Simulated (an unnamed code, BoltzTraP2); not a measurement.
## How the level of theory moves the band edges of LiCuI2 (invented, started as alpha-NaFeO2): cost of one run

unnamed code; DFT PBE, spin-orbit coupling, plane waves, PAW. The cell holds 4 atoms.

File input.yaml:

```yaml
crystal:
  lattice:
    - [2.0816825383, 1.2018599739, 6.7797576088]
    - [-2.0816825383, 1.2018599739, 6.7797576088]
    - [0.0, -2.4037199478, 6.7797576088]
  atoms:
    - { symbol: Li, position: [1.0, 0.0, 0.0] }
    - { symbol: Cu, position: [0.5, 0.5, 0.5] }
    - { symbol: I, position: [0.2456480142, 0.2456480142, 0.2456480142] }
    - { symbol: I, position: [0.7543519858, 0.7543519858, 0.7543519858] }
kpoints:
  mp_grid: { grid: [9, 9, 9] }
hamiltonian:
  xc: pbe
  pseudopotentials: { kind: paw_fr }
scf:
  occupations: { method: gaussian, width: 0.01 }
output:
  forces: true
  stress: true
  eigenvalues: true
  populations: true
magnetization:
  noncollinear: true
  spin_orbit: true
```

Started as:

```console
$ dft run input.yaml --threads 2 --pin off --max-ram 5120MiB --backend cpu --events-out ev --progress --plain --runs-dir out
```

The cutoff in use is 420 eV. For reference, a run of the same kind (4 atoms, 85 k-points, 34 bands and 1,955 plane waves; 8 SCF cycles) took 6.9 s and 0.58 GiB on the same hardware.

**Question.** How long does this run take on 2 threads of Intel Xeon Platinum 8488C (Sapphire Rapids), shared host, and how much memory does it need?

A cutoff of 420 eV is a sphere of radius 10.5 Å⁻¹, so a cell of 102 Å³ holds about V·G³/6π² = 1,989 plane waves. Symmetry cuts the 9×9×9 mesh from 729 to 85 points. The run has 85 k-points, 68 bands, 1,955 plane waves and two-component spinors. Taking the work of a cycle as k-points × spins × bands × plane waves, that is 4 times the reference, or 27 s at the reference's 8 cycles. The run needed 9 SCF cycles, which makes it about 31 s. One copy of the wavefunctions takes 0.34 GiB at 16 bytes a coefficient, against 0.084 GiB in the reference; grids, projectors and work arrays come on top. Measured: about 43 s, with a peak of 1.2 GiB. The run took longer than the estimate, which leaves out the steps that grow as the square of the band count.

[Launcher and loader lines and one remark on files are left out of these logs.]

[Logs are printed without paths, hosts, clocks, repeated set-up lines and the standing remarks that a program may print on its own settings, such as how far it seeks lower states.]

[Hosts, paths, dates, database ids (printed as entryN), source tags and the programs' standing remarks are cut or masked in the printed files.]
